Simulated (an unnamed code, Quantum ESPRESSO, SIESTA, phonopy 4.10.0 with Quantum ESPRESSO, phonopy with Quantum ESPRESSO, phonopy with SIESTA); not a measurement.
# BeAgI3 (Pm-3m): modes at Γ in several programs

Is this structure of BeAgI3 (Pm-3m) stable at the zone centre, and do the programs agree?

Program: Quantum ESPRESSO 7.5. Level of theory: DFT LDA, scalar-relativistic, plane waves, PseudoDojo norm-conserving pseudopotentials (first level). Results are calculated unless marked as measured.

The structure was built from a prototype and need not be the compound's stable phase.

**1. The starting structure**

Symmetry: Pm-3m, No. 221, cubic system. Conventional cell: a = 5.141 Å, b = 5.141 Å, c = 5.141 Å, α = 90.00°, β = 90.00°, γ = 90.00°. Nearest to Ag lie 12 I at 3.64 Å. Nearest to Be lie 6 I at 2.57 Å. Nearest to I lie 2 Be at 2.57 Å and 4 Ag at 3.64 Å. Farther neighbours and most contacts between anions are not listed.

**2. A first look**

A cheap run with smearing and empty bands tells whether the crystal has a gap, which sets the smearing width and the k meshes later on.

This step: DFT LDA, scalar-relativistic, plane waves, PAW; PAW set soft_1 (unnamed code).

File input.yaml:

```yaml
crystal:
  lattice:
    - [5.141, 0.0, 0.0]
    - [0.0, 5.141, 0.0]
    - [0.0, 0.0, 5.141]
  atoms:
    - { symbol: Ag, position: [0.0, 0.0, 0.0] }
    - { symbol: Be, position: [0.5, 0.5, 0.5] }
    - { symbol: I, position: [0.5, 0.5, 0.0] }
    - { symbol: I, position: [0.5, 0.0, 0.5] }
    - { symbol: I, position: [0.0, 0.5, 0.5] }
kpoints:
  mp_grid: { grid: [4, 4, 4] }
hamiltonian:
  xc: lda
  pseudopotentials: { kind: paw, paw: { folder: soft_1 }, xc_functional: pbe }
scf:
  occupations: { method: gaussian, width: 0.1 }
output:
  forces: true
  stress: true
  eigenvalues: true
```

Started as:

```sh
> dft run input.yaml --threads 4 --pin off --max-ram 9216MiB --backend cpu --events-out ev --progress --plain --runs-dir out
```

Numbers of over 12 decimals in the logs are rounded to 6 here.

What it wrote:

```text
Engine: dft, aarch64-unknown-linux-gnu
Pseudopotentials: kind: paw
Pseudopotential: Ag, paw, valence charge 19, recommended cutoff 420 eV (normal), soft_1/Ag.paw
Pseudopotential: Be, paw, valence charge 2, recommended cutoff 420 eV (normal), soft_1/Be.paw
Pseudopotential: I, paw, valence charge 17, recommended cutoff 420 eV (normal), soft_1/I.paw
Functional definition: SPW92
  exchange = slater_x
  correlation = pw_c
Crystal: 5 atoms, lattice volume = 135.876 Å³
Basis set: ecut = 420 eV, 2601 PW (Γ)
Bands: 44, of which v1, the nominal top of the filled ones, is band 36 counted from 1 (35 counted from 0)
Symmetry: 48 space group operations
Space group: Pm-3m (ITA 221), of the structure as read, at distance tolerance 5.1e-5 Å
k-points: 10 of 64
Non-local potential: Ag, projectors of the file, l = 0: 3, l = 1: 2, l = 2: 2, l = 3: 1
Non-local potential: Be, projectors of the file, l = 0: 2, l = 1: 2, l = 2: 1
[...]
--- Forces (eV/Å), atoms counted from 1 ---
  atom   1  Ag    -0.00000000     0.00000000     0.00000000
  atom   2  Be     0.00000000    -0.00000000     0.00000000
  atom   3  I     -0.00000000     0.00000000     0.00000000
  atom   4  I     -0.00000000    -0.00000000     0.00000000
  atom   5  I      0.00000000    -0.00000000     0.00000000
  max |Σ_I F_I| component: 8.96e-30 eV/Å
--- Stress (GPa, compression-positive) ---
        0.143709       0.000000       0.000000
        0.000000       0.143709      -0.000000
        0.000000      -0.000000       0.143709
  P = ⅓ Tr σ = 0.1437 GPa (1.437 kbar)
--- Band table (eV; the first three rows and the last of 10) ---
  k-point 0: bands = [... 32 lower, 6.8914, 7.1963, 7.3196, 7.3196, 7.3196, 9.3592, 13.5342, 13.5342, ... 3 higher]
  k-point 1: bands = [... 32 lower, 6.4992, 6.8547, 7.3044, 7.3044, 8.0113, 10.7097, 12.9309, 13.6646, ... 3 higher]
  k-point 2: bands = [... 32 lower, 5.8993, 6.8267, 7.4671, 7.4671, 9.7012, 10.7554, 12.6418, 12.7810, ... 3 higher]
  k-point 9: bands = [... 32 lower, 7.4029, 7.7506, 8.4628, 8.4628, 8.4628, 11.0679, 11.0679, 11.0679, ... 3 higher]
[key lines of the parts left out:]
SCF converged after 9 iterations
Free energy (F): -29612.992798 eV
Fermi energy:    8.450638 eV
```

Run time: 1.2 s. Hardware: 4 threads of Arm Neoverse V1, shared host; peak memory 0.43 GiB; 4.2 s of CPU time.

Numbers from this step:

```
pressure          : 0.1437 GPa
volume per atom   : 27.18 Å³
gap on the k-mesh : 0 eV
```

No gap opens on this mesh, so smearing is kept; the start stands at 0.14 GPa.

**3. Relaxing the cell, Quantum ESPRESSO LDA**

A level has its own equilibrium cell, which is sought here; levels that aren't relaxed below take the first one's cell. Plane waves with PseudoDojo NC potentials: the basis doesn't move with the atoms and converges with the cutoff.

This step: DFT LDA, scalar-relativistic, plane waves, PseudoDojo norm-conserving pseudopotentials (Quantum ESPRESSO 7.5).

File relax.py:

```python
import os
import numpy as np
from ase.io import read, write
from ase.calculators.espresso import Espresso, EspressoProfile
from ase.constraints import FixSymmetry
from ase.optimize import BFGS
from ase.filters import FrechetCellFilter

def calculator(label):
    return Espresso(profile=EspressoProfile(command='mpirun -n 4 pw.x -nk 4', pseudo_dir=os.path.abspath('pseudo')), directory=label,
                    pseudopotentials={'Ag': 'Ag.upf', 'Be': 'Be.upf', 'I': 'I.upf'}, kpts=(8, 8, 8),
                    input_data=dict(ecutwfc=92.0, ecutrho=368.0, occupations='smearing', smearing='fd', degauss=0.00735, conv_thr=1e-10,
                                    mixing_beta=0.7, electron_maxstep=200, tprnfor=True, tstress=True, disk_io='none'))

atoms = read('POSCAR')
atoms.set_constraint(FixSymmetry(atoms, symprec=1e-3))
atoms.calc = calculator('relax')
opt = BFGS(FrechetCellFilter(atoms), trajectory='relax.traj')
if not opt.run(fmax=0.002, steps=80):
    raise RuntimeError('relaxation not converged')
print('cell', atoms.cell.cellpar().round(4), 'volume per atom', round(atoms.get_volume() / len(atoms), 4))
```

File POSCAR:

```
Ag Be I 
 1.0000000000000000
     5.1410000000000000    0.0000000000000000    0.0000000000000000
     0.0000000000000000    5.1410000000000000    0.0000000000000000
     0.0000000000000000    0.0000000000000000    5.1410000000000000
 Ag  Be  I  
   1   1   3
Direct
  0.0000000000000000  0.0000000000000000  0.0000000000000000
  0.5000000000000000  0.5000000000000000  0.5000000000000000
  0.5000000000000000  0.5000000000000000  0.0000000000000000
  0.5000000000000000  0.0000000000000000  0.5000000000000000
  0.0000000000000000  0.5000000000000000  0.5000000000000000
```

Started as:

```sh
> python relax.py
```

What it wrote:

```text
[clock times left out]
Step          Energy          fmax
BFGS:    0    -5654.944904        0.032212
BFGS:    1    -5654.944948        0.030499
BFGS:    2    -5654.945347        0.000326
cell [ 5.1499  5.1499  5.1499 90.     90.     90.    ] volume per atom 27.3166
```

Step by step:

| step | energy less that of the first step (eV) | volume (Å³) |
| --- | --- | --- |
| 1 | 0.0000 | 135.88 |
| 2 | 0.0000 | 135.91 |
| 3 | -0.0004 | 136.58 |

| conventional cell, symmetrised | before | after | change |
| --- | --- | --- | --- |
| a (Å) | 5.141 | 5.150 | +0.2 % |
| b (Å) | 5.141 | 5.150 | +0.2 % |
| c (Å) | 5.141 | 5.150 | +0.2 % |
| volume (Å³/atom) | 27.18 | 27.32 | +0.5 % |

Final coordinates:

```
CELL_PARAMETERS angstrom
5.14990 0.00000 0.00000
0.00000 5.14990 0.00000
0.00000 0.00000 5.14990
ATOMIC_POSITIONS crystal
Ag 0.00000 0.00000 0.00000
Be 0.50000 0.50000 0.50000
I 0.50000 0.50000 0.00000
I 0.50000 0.00000 0.50000
I 0.00000 0.50000 0.50000
```

Numbers from this step:

```
volume per atom : 27.32 Å³
```

The cutoff is raised for this step, since the stress converges more slowly than the forces and a low one would shrink the cell.

**4. Displaced cells, Quantum ESPRESSO LDA (own cell)**

At the zone centre all cells move alike, so single atoms of the unit cell are moved, by 0.02 Å along the few directions that symmetry leaves unlike.

File forces.py:

```python
import os
import numpy as np
from ase.io import read, write
from ase.calculators.espresso import Espresso, EspressoProfile
from glob import glob

def calculator(label):
    return Espresso(profile=EspressoProfile(command='mpirun -n 4 pw.x -nk 4', pseudo_dir=os.path.abspath('pseudo')), directory=label,
                    pseudopotentials={'Ag': 'Ag.upf', 'Be': 'Be.upf', 'I': 'I.upf'}, kpts=(8, 8, 8),
                    input_data=dict(ecutwfc=78.0, ecutrho=312.0, occupations='smearing', smearing='fd', degauss=0.00735, conv_thr=1e-10,
                                    mixing_beta=0.7, electron_maxstep=200, tprnfor=True, tstress=False, disk_io='none'))

forces = []
for name in sorted(glob('POSCAR-*')):
    atoms = read(name, format='vasp')
    atoms.calc = calculator(name.replace('POSCAR', 'disp'))
    forces.append(atoms.get_forces())
    print(name, 'energy', round(atoms.get_potential_energy(), 6), 'eV  largest force', round(float(abs(forces[-1]).max()), 5), 'eV/A', flush=True)
np.save('forces.npy', np.array(forces))
```

File POSCAR:

```
Ag Be I 
 1.0000000000000000
     5.1499039000000009    0.0000000000000000    0.0000000000000000
     0.0000000000000000    5.1499039000000009    0.0000000000000000
     0.0000000000000000    0.0000000000000000    5.1499039000000009
 Ag  Be  I  
   1   1   3
Direct
  0.0000000000000000  0.0000000000000000  0.0000000000000000
  0.5000000000000000  0.5000000000000000  0.5000000000000000
  0.5000000000000000  0.5000000000000000  0.0000000000000000
  0.5000000000000000  0.0000000000000000  0.5000000000000000
  0.0000000000000000  0.5000000000000000  0.5000000000000000
```

File displace.py:

```python
import phonopy
from phonopy.interface.calculator import read_crystal_structure, write_supercells_with_displacements

cell, info = read_crystal_structure('POSCAR', interface_mode='vasp')
ph = phonopy.Phonopy(cell, supercell_matrix=[1, 1, 1], primitive_matrix='P')
ph.generate_displacements(distance=0.02)
write_supercells_with_displacements('vasp', ph.supercell, ph.supercells_with_displacements)
ph.save('phonopy_disp.yaml')
print(len(ph.supercells_with_displacements), 'displaced supercells of', len(ph.supercell), 'atoms')
```

Started as:

```sh
> python displace.py
> python forces.py
```

What it wrote:

```text
POSCAR-001 energy -5654.936738 eV  largest force 0.0254 eV/A
POSCAR-002 energy -5654.936687 eV  largest force 0.0202 eV/A
POSCAR-003 energy -5654.936116 eV  largest force 0.06468 eV/A
```

The largest force components lie between 0.020 and 0.065 eV/Å.

**5. From forces to phonons, Quantum ESPRESSO LDA (own cell)**

Forces over shifts give the constants, symmetry fills in the rest, and the drift of the forces is removed so that the acoustic modes vanish at Γ.

File phonons.py:

```python
import numpy as np
import phonopy

ph = phonopy.load('phonopy_disp.yaml', produce_fc=False, is_nac=False)
f = np.load('forces.npy')
ph.forces = f - f.mean(axis=1, keepdims=True)
ph.produce_force_constants()
ph.symmetrize_force_constants()
ph.run_qpoints([[0, 0, 0]])
print('THz', np.round(ph.qpoints.frequencies[0], 3))
ph.set_irreps([0, 0, 0], degeneracy_tolerance=0.05)
ph.show_irreps()
```

Started as:

```sh
> python phonons.py
```

What it wrote:

```text
THz [-5.354 -5.354 -5.354 -2.259 -2.259 -2.259 -1.94  -1.94  -1.94  -0.
  0.     0.     3.553  3.553  3.553]

-------------------------------
  Irreducible representations
-------------------------------
q-point: [0. 0. 0.]
Point group: m-3m
Point group at q-point: m-3m

Original rotation matrices:

     1         2         3         4         5         6
 --------  --------  --------  --------  --------  --------
  1  0  0  -1  0  0   0 -1  0   0  1  0  -1  0  0   1  0  0
  0  1  0   0 -1  0   1  0  0  -1  0  0   0 -1  0   0  1  0
  0  0  1   0  0 -1   0  0  1   0  0 -1   0  0  1   0  0 -1

     7         8         9        10        11        12
 --------  --------  --------  --------  --------  --------
  0  1  0   0 -1  0   1  0  0  -1  0  0   0 -1  0   0  1  0
 -1  0  0   1  0  0   0 -1  0   0  1  0  -1  0  0   1  0  0
  0  0  1   0  0 -1   0  0 -1   0  0  1   0  0 -1   0  0  1

    13        14        15        16        17        18
 --------  --------  --------  --------  --------  --------
 -1  0  0   1  0  0   0  1  0   0 -1  0   0  0  1   0  0 -1
  0  1  0   0 -1  0   1  0  0  -1  0  0   1  0  0  -1  0  0
  0  0 -1   0  0  1   0  0 -1   0  0  1   0  1  0   0 -1  0

    19        20        21        22        23        24
 --------  --------  --------  --------  --------  --------
  0  0  1   0  0 -1   0  0  1   0  0 -1   0  0  1   0  0 -1
  0 -1  0   0  1  0  -1  0  0   1  0  0   0  1  0   0 -1  0
  1  0  0  -1  0  0   0 -1  0   0  1  0  -1  0  0   1  0  0

    25        26        27        28        29        30
 --------  --------  --------  --------  --------  --------
  0  0 -1   0  0  1   0  0 -1   0  0  1   0  0 -1   0  0  1
  1  0  0  -1  0  0   0 -1  0   0  1  0  -1  0  0   1  0  0
  0 -1  0   0  1  0  -1  0  0   1  0  0   0  1  0   0 -1  0

    31        32        33        34        35        36
 --------  --------  --------  --------  --------  --------
  0  0 -1   0  0  1   0  1  0   0 -1  0   1  0  0  -1  0  0
[...]
37        38        39        40        41        42
 --------  --------  --------  --------  --------  --------
[...]
43        44        45        46        47        48
 --------  --------  --------  --------  --------  --------
[...]
Transformation matrix:

 1.000  0.000  0.000
 0.000  1.000  0.000
 0.000  0.000  1.000

Rotation matrices after transformation matrix:

     E         i        C4        S4       C4^2       sgh
 --------  --------  --------  --------  --------  --------
[...]
C4        S4       C4^2       sgh       C2        sgd
 --------  --------  --------  --------  --------  --------
[...]
C4^2       sgh       C2        sgd       C3        S6
 --------  --------  --------  --------  --------  --------
[...]
C2        sgd       C3        S6        C4        S4
 --------  --------  --------  --------  --------  --------
[...]
C3        S6        C2        sgd       C3        S6
 --------  --------  --------  --------  --------  --------
[...]
C4        S4        C3        S6        C4        S4
 --------  --------  --------  --------  --------  --------
[...]
0  1  0   0 -1  0   0  0  1   0  0 -1   0  0  1   0  0 -1
  1  0  0  -1  0  0   1  0  0  -1  0  0   0 -1  0   0  1  0

    C3        S6        C2        sgd       C3        S6
 --------  --------  --------  --------  --------  --------
  0 -1  0   0  1  0  -1  0  0   1  0  0   0 -1  0   0  1  0
  0  0  1   0  0 -1   0  0  1   0  0 -1   0  0 -1   0  0  1
 -1  0  0   1  0  0   0  1  0   0 -1  0   1  0  0  -1  0  0

    C2        sgd       C3        S6        C4        S4
 --------  --------  --------  --------  --------  --------
 -1  0  0   1  0  0   0  1  0   0 -1  0   1  0  0  -1  0  0
  0  0 -1   0  0  1   0  0 -1   0  0  1   0  0 -1   0  0  1
  0 -1  0   0  1  0  -1  0  0   1  0  0   0  1  0   0 -1  0

Character table:

  1 (  -5.354): T1u
    ( 3,   0.0) ( 3, 180.0) ( 1,   0.0) ( 1, 180.0) ( 1, 180.0) ( 1,   0.0)
    ( 1,   0.0) ( 1, 180.0) ( 1, 180.0) ( 1,   0.0) ( 1, 180.0) ( 1,   0.0)
    ( 1, 180.0) ( 1,   0.0) ( 1, 180.0) ( 1,   0.0) ( 0,   0.0) ( 0,   0.0)
    ( 1, 180.0) ( 1,   0.0) ( 0,   0.0) ( 0,   0.0) ( 1,   0.0) ( 1, 180.0)
    ( 0,   0.0) ( 0,   0.0) ( 1, 180.0) ( 1,   0.0) ( 0,   0.0) ( 0,   0.0)
    ( 1,   0.0) ( 1, 180.0) ( 0,   0.0) ( 0,   0.0) ( 1,   0.0) ( 1, 180.0)
    ( 0,   0.0) ( 0,   0.0) ( 1, 180.0) ( 1,   0.0) ( 0,   0.0) ( 0,   0.0)
    ( 1, 180.0) ( 1,   0.0) ( 0,   0.0) ( 0,   0.0) ( 1,   0.0) ( 1, 180.0)

  4 (  -2.259): T2u
    ( 3,   0.0) ( 3, 180.0) ( 1, 180.0) ( 1,   0.0) ( 1, 180.0) ( 1,   0.0)
    ( 1, 180.0) ( 1,   0.0) ( 1, 180.0) ( 1,   0.0) ( 1,   0.0) ( 1, 180.0)
    ( 1, 180.0) ( 1,   0.0) ( 1,   0.0) ( 1, 180.0) ( 0,   0.0) ( 0,   0.0)
    ( 1,   0.0) ( 1, 180.0) ( 0,   0.0) ( 0,   0.0) ( 1, 180.0) ( 1,   0.0)
    ( 0,   0.0) ( 0,   0.0) ( 1,   0.0) ( 1, 180.0) ( 0,   0.0) ( 0,   0.0)
    ( 1, 180.0) ( 1,   0.0) ( 0,   0.0) ( 0,   0.0) ( 1, 180.0) ( 1,   0.0)
    ( 0,   0.0) ( 0,   0.0) ( 1,   0.0) ( 1, 180.0) ( 0,   0.0) ( 0,   0.0)
    ( 1,   0.0) ( 1, 180.0) ( 0,   0.0) ( 0,   0.0) ( 1, 180.0) ( 1,   0.0)

  7 (  -1.940): T1u
[...]
10 (   0.000): T1u
[...]
13 (   3.553): T1u
    ( 3,   0.0) ( 3, 180.0) ( 1,   0.0) ( 1, 180.0) ( 1, 180.0) ( 1,   0.0)
    ( 1,   0.0) ( 1, 180.0) ( 1, 180.0) ( 1,   0.0) ( 1, 180.0) ( 1,   0.0)
    ( 1, 180.0) ( 1,   0.0) ( 1, 180.0) ( 1,   0.0) ( 0,   0.0) ( 0,   0.0)
    ( 1, 180.0) ( 1,   0.0) ( 0,   0.0) ( 0,   0.0) ( 1,   0.0) ( 1, 180.0)
    ( 0,   0.0) ( 0,   0.0) ( 1, 180.0) ( 1,   0.0) ( 0,   0.0) ( 0,   0.0)
    ( 1,   0.0) ( 1, 180.0) ( 0,   0.0) ( 0,   0.0) ( 1,   0.0) ( 1, 180.0)
    ( 0,   0.0) ( 0,   0.0) ( 1, 180.0) ( 1,   0.0) ( 0,   0.0) ( 0,   0.0)
    ( 1, 180.0) ( 1,   0.0) ( 0,   0.0) ( 0,   0.0) ( 1,   0.0) ( 1, 180.0)
```

Numbers from this step:

```
highest optical zone-centre mode (no LO-TO term) : 118.5 cm⁻¹
lowest optical zone-centre mode                  : -178.6 cm⁻¹
```

No LO-TO term; unit eigenvectors of the mass-weighted matrix. Modes at Γ, with each element's share of the kinetic energy (negative means imaginary):

```csv
mode,frequency (cm⁻¹),symmetry,Ag %,Be %,I %
1,-178.6,T1u,0,96,4
2,-178.6,T1u,0,96,4
3,-178.6,T1u,0,96,4
4,-75.3,T2u,0,0,100
5,-75.3,T2u,0,0,100
6,-75.3,T2u,0,0,100
7,-64.7,T1u,78,1,21
8,-64.7,T1u,78,1,21
9,-64.7,T1u,78,1,21
10,0.0,T1u,22,2,77
11,0.0,T1u,22,2,77
12,0.0,T1u,22,2,77
13,118.5,T1u,1,1,98
14,118.5,T1u,1,1,98
15,118.5,T1u,1,1,98
```

Displacements in mode 3 (-178.6 cm⁻¹), the largest set to 1:
```
Ag1  0.00  0.00  0.01
Be2  0.00  0.26  1.00
I3   0.00 -0.01  0.00
I4   0.00  0.00 -0.04
I5   0.00 -0.01 -0.04
```

Displacements in mode 13 (118.5 cm⁻¹), the largest set to 1:
```
Ag1  0.00 -0.05 -0.10
Be2  0.00 -0.19 -0.41
I3   0.00 -0.21  1.00
I4   0.00  0.47 -0.44
I5   0.00 -0.21 -0.44
```

The lowest optical mode at Γ is imaginary, 179i cm⁻¹.

**6. Displaced cells, SIESTA LDA DZP**

Strictly confined atomic orbitals (DZP) keep the basis small; forces then carry an error of the basis and a ripple from the real-space grid.

This step: DFT LDA, numerical atomic orbitals (DZP), PseudoDojo norm-conserving pseudopotentials converted to PSML (SIESTA 5.4.2).

File forces.py:

```python
import os
import numpy as np
from ase.io import read, write
from ase.units import Rydberg
from ase.calculators.siesta import Siesta
from ase.calculators.siesta.parameters import Species
from glob import glob

def calculator(label):
    return Siesta(label='siesta', directory=label, command='mpirun -n 4 siesta < PREFIX.fdf > PREFIX.out', xc='PW92', basis_set='DZP',
                  energy_shift=0.002 * Rydberg, mesh_cutoff=800 * Rydberg, spin='non-polarized', pseudo_path=os.path.abspath('pseudo'), symlink_pseudos=True,
                  species=[Species(symbol=e, basis_set='DZP', pseudopotential=e + '.psml') for e in ['Ag', 'Be', 'I']],
                  fdf_arguments={'kgrid.MonkhorstPack': ['8 0 0 0.0', '0 8 0 0.0', '0 0 8 0.0'], 'SCF.DM.Tolerance': 1e-6, 'MaxSCFIterations': 200, 'SCF.MustConverge': True,
                                 'ElectronicTemperature': '0.1 eV', 'SCF.Mixer.Weight': 0.2, 'SCF.Mixer.History': 8, 'Diag.ParallelOverK': True, 'PAO.Polarization.NonPerturbative': True,
                                 'Grid.CellSampling': ['0.5 0.5 0.0', '0.5 0.0 0.5', '0.0 0.5 0.5']})

forces = []
for name in sorted(glob('POSCAR-*')):
    atoms = read(name, format='vasp')
    atoms.calc = calculator(name.replace('POSCAR', 'disp'))
    forces.append(atoms.get_forces())
    print(name, 'energy', round(atoms.get_potential_energy(), 6), 'eV  largest force', round(float(abs(forces[-1]).max()), 5), 'eV/A', flush=True)
np.save('forces.npy', np.array(forces))
```

POSCAR is that of step 4.

displace.py is that of step 4.

Started as:

```sh
> python displace.py
> python forces.py
```

What it wrote:

```text
POSCAR-001 energy -5653.410787 eV  largest force 0.0244 eV/A
POSCAR-002 energy -5653.410712 eV  largest force 0.01736 eV/A
POSCAR-003 energy -5653.410136 eV  largest force 0.07694 eV/A
```

Worked out from the results:

| Property | Result |
| --- | --- |
| net force left over, by displaced cell | 8.00e-5, 1.30e-4, 2.00e-5 eV/Å |

The largest force components lie between 0.017 and 0.077 eV/Å.

(Part 1 of 2 ends here.)

[Host names and launcher messages were left out of these logs when they were recorded.]

[Logs are printed without paths, hosts, clocks, repeated set-up lines and the standing remarks that a program may print on its own settings, such as how far it seeks lower states.]

[Hosts, paths, dates, database ids (printed as entryN), source tags and the programs' standing remarks are cut or masked in the printed files.]
